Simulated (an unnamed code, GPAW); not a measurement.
# 1T-MnI2 monolayer in an electric field

Wanted: the out-of-plane polarisability of 1T-MnI2 monolayer.

Program: GPAW 26.7.0 and the unnamed code. Level of theory: unnamed-code plane waves; layer without images along its normal, relaxation of atoms and in-plane cell, in the first sound run; inputs show where later runs differ. Results are calculated unless marked as measured.

Report form: the programs' logs are mostly left out.

### Step 1. The structure

The cell holds 3 atoms: 2 I and 1 Mn. Its edges and angles: a = 3.798 Å, b = 3.798 Å, c = 21.253 Å, α = 90.0°, β = 90.0°, γ = 120.0°. Vacuum lies along c.

### Step 2. Relaxing the atoms

Forces are removed first; all later runs use this geometry.

Contents of input.yaml:

```yaml
crystal:
  lattice:
    - [3.798453, 0.0, 0.0]
    - [-1.8992265, 3.2895567931, 0.0]
    - [0.0, 0.0, 21.2534382949]
  atoms:
    - { symbol: I, position: [0.6666666667, 0.3333333333, 0.4234608949] }
    - { symbol: Mn, position: [0.0, 0.0, 0.5], spin: 4.0 }
    - { symbol: I, position: [0.3333333333, 0.6666666667, 0.5765391051] }
  periodic: [true, true, false]
magnetization:
  spin_polarized: true
kpoints:
  mp_grid: { grid: [9, 9, 1] }
hamiltonian:
  xc: pbe
scf:
  occupations: { method: fermi_dirac, width: 0.05 }
relax:
  f_tol: 0.01
  max_steps: 90
  cell: {}
```

The run is started by

```sh
> dft run input.yaml --threads 4 --pin off --max-ram 8192MiB --backend cpu --events-out ev --progress --plain --runs-dir out
```

It took 38 s on 4 threads of Intel Xeon Platinum 8488C (Sapphire Rapids), shared host; peak memory 1.1 GiB.

The steps of the relaxation:

```csv
step,energy less that of the first step (eV),largest force component (eV/Å),volume (Å³)
1,0.0000,1.1437,378.69
2,-0.3219,0.3751,398.87
3,-0.4914,0.0741,434.73
4,-0.5064,0.0053,448.97
5,-0.5067,0.0041,451.58
6*,-0.5117,0.0037,451.58
7,-0.5119,0.0013,453.36
8*,-0.5120,0.0013,453.36
```

Relaxation steps marked * repeat the geometry before them on a plane-wave basis chosen anew for their cell, so energy and pressure can jump there.

Forces are held to the 12 operations that the run works with; a distortion that breaks them can't arise in this run.

```csv
cell as run,before,after,change
a (Å),3.798,4.156,+9.4 %
b (Å),3.798,4.156,+9.4 %
```

The atoms that moved most (Å, along periodic axes as changes of fractional coordinates times the final cell, across vacuum about the mean position):

```csv
atom,dx,dy,dz,length
I1,0.000,0.000,-0.026,0.026
I3,0.000,0.000,0.026,0.026
```

Final coordinates:

```xyz
3
Lattice="4.1561 0.0000 0.0000 -2.0780 3.5993 0.0000 0.0000 0.0000 30.3069" Properties=species:S:1:pos:R:3
I     2.0780    1.1998    8.9740
Mn    0.0000    0.0000   10.6267
I     0.0000    2.3995   12.2795
```

Numbers from this step:

```yaml
free_energy: -18925.9632 eV
gap_by_band_count: 1.189 eV
magnetization: 5.000 μB
absolute_magnetization: 5.001 μB
site_moments: 0.1026, 4.465, 0.1026 μB
symmetry_operations: 12
```

Site moment by atom:

```csv
atom,site moment (μB)
I1,0.10
Mn2,4.46
I3,0.10
```

The relaxation lowered the energy of the cell by 0.512 eV.

### Step 3. Plane waves, PBE

With the geometry fixed, the planar mean of the potential gives the vacuum level on each side.

This step: GPAW, PAW setups; slab in vacuum (GPAW 26.7.0).

The cell differs from the one that the last finished run ended in (c 30.307 → 21.305 Å).

Contents of run.py:

```python
import json
import numpy as np
from ase import Atoms
from gpaw import GPAW, PW

slab = Atoms(
    ['I', 'Mn', 'I'],
    positions=[
        [2.07805, 1.19976, 9.00000],
        [-0.00000, -0.00000, 10.65275],
        [0.00000, 2.39952, 12.30550]],
    cell=[[4.15609, -0.0, 0.0], [-2.07805, 3.59928, 0.0], [0.0, 0.0, 21.3055]],
    pbc=[True, True, False],
    magmoms=[0.0, 4.0, 0.0])

slab.calc = GPAW(mode=PW(400), xc='PBE', kpts={'size': (9, 9, 1), 'gamma': True},
                 occupations={'name': 'fermi-dirac', 'width': 0.05}, nbands='140%',
                 convergence={'density': 1e-05}, maxiter=200,
                 poissonsolver={'dipolelayer': 'xy'},
                 symmetry={'tolerance': 1e-3}, txt='slab.txt')
result = {}
energy = slab.get_potential_energy()
fermi = slab.calc.get_fermi_level()
v = slab.calc.get_electrostatic_potential().mean((0, 1)) - fermi
n = slab.calc.get_pseudo_density().mean((0, 1))
L = slab.cell[2, 2]
z = np.arange(len(v)) * L / len(v)
low, high = slab.positions[:, 2].min(), slab.positions[:, 2].max()
below, above = np.interp([low - 6.8, high + 6.8], z, v)
slopes = [np.interp(x, z, np.gradient(v, z)) for x in (low - 6.8, high + 6.8)]
eps = np.array([[slab.calc.get_eigenvalues(k, s) for k in range(len(slab.calc.get_ibz_k_points()))]
                for s in range(slab.calc.get_number_of_spins())]) - fermi
top, bottom = eps[eps < 0].max(), eps[eps > 0].min()
dipole = slab.get_dipole_moment()[2]
print(f'energy {energy:.4f} eV, Fermi level {fermi:.4f} eV, dipole {dipole:.5f} e A')
print(f'potential 6.8 A off the faces, from the Fermi level: lower {below:.4f} eV, upper {above:.4f} eV')
print(f'slope of the potential there: lower {slopes[0]:.5f}, upper {slopes[1]:.5f} eV/A')
print(f'nearest levels on the mesh: {top:.4f} and {bottom:.4f} eV')
print('magnetic moment', round(slab.get_magnetic_moment(), 3))
result.update(energy=energy, fermi=fermi, dipole=dipole, below=below, above=above, slopes=slopes, edges=[top, bottom],
              z=z.tolist(), v=v.tolist(), n=n.tolist(), positions=slab.positions.tolist(),
              forces=slab.get_forces(apply_constraint=False).tolist(), moments=slab.get_magnetic_moments().tolist())
json.dump(result, open('result.json', 'w'))
```

The run is started by

```sh
> OMP_NUM_THREADS=1 OPENBLAS_NUM_THREADS=1 python run.py
```

Numbers from this step:

```
dipole along the normal                    : 1.64e-4 e·Å
levels nearest the Fermi level on the mesh : -0.5784, 0.6070 eV from the Fermi level
upper work function                        : 4.874 eV
lower work function                        : 4.874 eV
site moments                               : 0.08085, 4.274, 0.08085 μB
upper ionisation energy                    : 5.452 eV
sum of the site moments                    : 4.436 μB
```

Table of electrostatic potential energy of an electron (without an applied field's), less the Fermi level, planar mean by z:

z (Å), electrostatic potential energy of an electron (without an applied field's), less the Fermi level, planar mean (eV) and a bar from the least value:
```
      0.0        4.9 ##############################
      0.5        4.9 ##############################
      1.0        4.9 ##############################
      1.5        4.9 ##############################
      2.0        4.9 ##############################
      2.5        4.9 ##############################
      3.0        4.9 ##############################
      3.5        4.9 ##############################
      4.0        4.9 ##############################
      4.5        4.9 ##############################
      5.0        4.9 ##############################
      5.5        4.9 ##############################
      6.0        4.9 ##############################
      6.5        4.8 ##############################
      7.0        4.7 ##############################
      7.5        4.2 #############################
      8.0        2.1 ##########################
      8.5       -5.5 ##############
      9.0      -14.6 
      9.5       -6.8 ############
     10.0       -2.6 ###################
     10.5       -6.2 #############
     11.0       -4.6 ###############
     11.5       -2.9 ##################
     12.0      -10.9 ######
     12.5      -12.6 ###
     13.0       -1.5 ####################
     13.5        3.3 ############################
     14.0        4.5 #############################
     14.5        4.8 ##############################
     15.0        4.9 ##############################
     15.5        4.9 ##############################
     16.0        4.9 ##############################
     16.5        4.9 ##############################
     17.0        4.9 ##############################
     17.5        4.9 ##############################
     18.0        4.9 ##############################
     18.5        4.9 ##############################
     19.0        4.9 ##############################
     19.5        4.9 ##############################
     20.0        4.9 ##############################
     20.5        4.9 ##############################
     21.0        4.9 ##############################
```

The pseudo valence density, planar mean by z:

z (Å), pseudo valence density, planar mean (e/Å³) and a bar from the least value:
```
     0.00       0.00 
     0.64       0.00 
     1.07       0.00 
     1.70       0.00 
     2.34       0.00 
     2.77       0.00 
     3.41       0.00 
     4.05       0.00 
     4.47       0.00 
     5.11       0.00 
     5.75       0.00 
     6.18       0.00 
     6.82       0.00 
     7.46       0.03 #
     7.88       0.09 ###
     8.52       0.26 ########
     9.16       0.17 #####
     9.59       0.30 #########
    10.23       0.51 ################
    10.87       0.96 ##############################
    11.51       0.27 ########
    11.93       0.27 #########
    12.57       0.21 ######
    13.21       0.15 #####
    13.64       0.05 ##
    14.27       0.01 
    14.91       0.00 
    15.34       0.00 
    15.98       0.00 
    16.62       0.00 
    17.04       0.00 
    17.68       0.00 
    18.32       0.00 
    18.75       0.00 
    19.39       0.00 
    20.03       0.00 
    20.45       0.00 
    21.09       0.00
```

Site moment by atom:

```csv
atom,site moment (μB)
I1,0.08
Mn2,4.27
I3,0.08
```

The layer is gapped, so the Fermi level lies somewhere inside the gap, set by smearing and numerics, and these work functions are no property of the material; the band edges below the vacuum level are. The potential is flat to 3.6e-5 eV/Å where it is read, so the vacuum is wide enough. The geometry is the other program's minimum; here the largest force on a free atom is 0.013 eV/Å.

### Step 4. Field on

A uniform field along the normal polarises the slab; the atoms stay fixed, so this is the electronic response alone.

run.py, as its differences from that of step 3:

```diff
@@ -4,2 +4,3 @@
 from gpaw import GPAW, PW
+from gpaw.external import ConstantElectricField
 
@@ -19,2 +20,3 @@
                  poissonsolver={'dipolelayer': 'xy'},
+                 external=ConstantElectricField(-0.2, [0, 0, 1]),
                  symmetry={'tolerance': 1e-3}, txt='slab.txt')
```

This step gave:

| Item | Value |
| --- | --- |
| dipole along the normal | -0.08828 e·Å |
| levels nearest the Fermi level on the mesh | -0.5780, 0.6064 eV from the Fermi level |
| site moments | 0.08231, 4.274, 0.07938 μB |
| potential below the slab, the applied field's own ramp left out | 4.342 eV from the Fermi level |
| potential above the slab, the applied field's own ramp left out | 5.410 eV from the Fermi level |

Electrostatic potential energy of an electron (without an applied field's), less the Fermi level, planar mean against z:

```csv
z (Å),"electrostatic potential energy of an electron (without an applied field's), less the Fermi level, planar mean (eV)"
0,4.88
1,4.34
2,4.34
3,4.34
4,4.34
5,4.34
6,4.34
7,4.21
8,1.66
9,-14.9
10,-2.69
11,-4.58
12,-10.7
13,-1.10
14,5.02
15,5.39
16,5.41
17,5.41
18,5.41
19,5.41
20,5.41
21,5.30
```

Force by atom:

```csv
atom,x (eV/Å),y (eV/Å),z (eV/Å),size
I1,0.0000,-0.0003,0.0175,0.0175
Mn2,0.0000,0.0000,-0.0634,0.0634
I3,0.0000,0.0003,0.0463,0.0463
```

The dipole is now -0.0883 e Å, against 1.6e-4 in the run without a field.

### Step 5. In a field

run.py, as its differences from that of step 4:

```diff
@@ -20,3 +20,3 @@
                  poissonsolver={'dipolelayer': 'xy'},
-                 external=ConstantElectricField(-0.2, [0, 0, 1]),
+                 external=ConstantElectricField(-0.1, [0, 0, 1]),
                  symmetry={'tolerance': 1e-3}, txt='slab.txt')
```

This step gave:

```yaml
dipole_along_the_normal: -0.04412 e·Å
levels_nearest_the_fermi_level_on_the_mesh: -0.5784, 0.6067 eV from the Fermi level
site_moments: 0.08158, 4.274, 0.08011 μB
potential_below_the_slab_the_applied_field_s_own_ramp_left_out: 4.608 eV from the Fermi level
potential_above_the_slab_the_applied_field_s_own_ramp_left_out: 5.141 eV from the Fermi level
```

Electrostatic potential energy of an electron (without an applied field's), less the Fermi level, planar mean against z:

z (Å), electrostatic potential energy of an electron (without an applied field's), less the Fermi level, planar mean (eV) and a bar from the least value:
```
        0        4.9 ##############################
        1        4.6 #############################
        2        4.6 #############################
        3        4.6 #############################
        4        4.6 #############################
        5        4.6 #############################
        6        4.6 #############################
        7        4.5 #############################
        8        1.9 #########################
        9      -14.7 
       10       -2.6 ##################
       11       -4.6 ###############
       12      -10.8 ######
       13       -1.3 ####################
       14        4.8 #############################
       15        5.1 ##############################
       16        5.1 ##############################
       17        5.1 ##############################
       18        5.1 ##############################
       19        5.1 ##############################
       20        5.1 ##############################
       21        5.1 ##############################
```

The dipole is now -0.0441 e Å, against 1.6e-4 in the run without a field.

### Step 6. In a field

run.py, as its differences from that of step 5:

```diff
@@ -20,3 +20,3 @@
                  poissonsolver={'dipolelayer': 'xy'},
-                 external=ConstantElectricField(-0.1, [0, 0, 1]),
+                 external=ConstantElectricField(-0.05, [0, 0, 1]),
                  symmetry={'tolerance': 1e-3}, txt='slab.txt')
```

### Step 7. In a field

run.py, as its differences from that of step 6:

```diff
@@ -20,3 +20,3 @@
                  poissonsolver={'dipolelayer': 'xy'},
-                 external=ConstantElectricField(-0.05, [0, 0, 1]),
+                 external=ConstantElectricField(0.05, [0, 0, 1]),
                  symmetry={'tolerance': 1e-3}, txt='slab.txt')
```

Electrostatic potential energy of an electron (without an applied field's), less the Fermi level, planar mean against z:

```csv
z (Å),"electrostatic potential energy of an electron (without an applied field's), less the Fermi level, planar mean (eV)"
0.0,4.87
0.5,5.01
1.0,5.01
1.5,5.01
2.0,5.01
2.5,5.01
3.0,5.01
3.5,5.01
4.0,5.01
4.5,5.01
5.0,5.01
5.5,5.01
6.0,5.00
6.5,4.97
7.0,4.86
7.5,4.35
8.0,2.23
8.5,-5.37
9.0,-14.5
9.5,-6.80
10.0,-2.56
10.5,-6.21
11.0,-4.64
11.5,-2.92
12.0,-11.0
12.5,-12.7
13.0,-1.62
13.5,3.18
14.0,4.38
14.5,4.66
15.0,4.72
15.5,4.74
16.0,4.74
16.5,4.74
17.0,4.74
17.5,4.74
18.0,4.74
18.5,4.74
19.0,4.74
19.5,4.74
20.0,4.74
20.5,4.74
21.0,4.77
```

### Step 8. In a field

run.py, as its differences from that of step 7:

```diff
@@ -20,3 +20,3 @@
                  poissonsolver={'dipolelayer': 'xy'},
-                 external=ConstantElectricField(0.05, [0, 0, 1]),
+                 external=ConstantElectricField(0.1, [0, 0, 1]),
                  symmetry={'tolerance': 1e-3}, txt='slab.txt')
```

The dipole is now 0.0441 e Å, against 1.6e-4 in the run without a field.

### Step 9. Field on

run.py, as its differences from that of step 8:

```diff
@@ -20,3 +20,3 @@
                  poissonsolver={'dipolelayer': 'xy'},
-                 external=ConstantElectricField(0.1, [0, 0, 1]),
+                 external=ConstantElectricField(0.2, [0, 0, 1]),
                  symmetry={'tolerance': 1e-3}, txt='slab.txt')
```

The dipole is now 0.0883 e Å, against 1.6e-4 in the run without a field.

(Continued in part 2 of 2.)

[Logs are printed without paths, hosts, clocks, repeated set-up lines and the standing remarks that a program may print on its own settings, such as how far it seeks lower states.]

[Hosts, paths, dates, database ids (printed as entryN), source tags and the programs' standing remarks are cut or masked in the printed files.]
